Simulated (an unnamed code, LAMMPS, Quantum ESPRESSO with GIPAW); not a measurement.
# From local structure to NMR parameters in P4Si12O34

The model is an amorphous phosphorus-doped silica of 50 atoms, P4Si12O34, relaxed by DFT.

| atom | surroundings | further | mean bond (Å) | bridge angle (°) |
| --- | --- | --- | --- | --- |
| P1 | P[5] | next 1 P, 4 Si | 1.644 | 146 |
| P2 | Q2 | next 1 P, 1 Si | 1.589 | 130 |
| P3 | Q4 | next 4 Si | 1.546 | 149 |
| P4 | Q4 | next 4 Si | 1.545 | 134 |

**Question.** What NMR parameters does DFT with PBE give for these sites (GIPAW shieldings, PAW field gradients)?

σ_iso holds no macroscopic shape term. These nuclei have spin ½ and no quadrupolar coupling.

| atom | σ_iso (ppm) | span (ppm) |
| --- | --- | --- |
| P1 | 364.1 | 176.3 |
| P2 | 297.0 | 402.8 |
| P3 | 334.8 | 40.5 |
| P4 | 313.6 | 75.9 |

The mean 31P shift (read from the shieldings) falls with the number of bridging anions, by 14 ppm per bridge from Q2 to Q4, the order on which Qn assignments rest, though with so few atoms angles weigh in as well. A cell this small, quenched at 20 K/ps, samples local units but gives no reliable shares of them. The response used a single k-point, (¼, ¼, ¼). In tests on three oxide cells of about 25 atoms that left errors of 1 to 3.5 ppm on Si and Al, under 1 ppm on B, Li and H and 5 to 12 ppm on O (r.m.s., against a shifted 2×2×2 mesh); other nuclei were not tested. Spans missed by up to 10 ppm on Si and Al and by tens of ppm on O, so none are given for anions. The reference line of 31P has a scatter of 0.93 ppm. gipaw.x counted a few levels as not converged, no more than the empty bands of the run.

Source: calculation with the unnamed code and Quantum ESPRESSO with GIPAW.

Wall times in the study that this comes from, which may hold more runs than are used here (PBE, Si6P2O17, 50 atoms), on shared hosts:

| program | run | k-mesh | cutoff | hardware | wall time |
| --- | --- | --- | --- | --- | --- |
| unnamed code | SCF and fields at the nuclei | 2×2×2 | 420 eV | 8 threads of Arm Neoverse N1 | 41 s |

Each time is that of one step. Some steps read the files of earlier runs, which need not all be listed here.

[Hosts, paths, dates, database ids (printed as entryN), source tags and the programs' standing remarks are cut or masked in the printed files.]

[Where a shifted k mesh is named, it is that of the shielding runs; field gradients and relaxations by the unnamed code can have run on the unshifted mesh.]

[This study's Quantum ESPRESSO runs used a patched development version (8.0dev).]
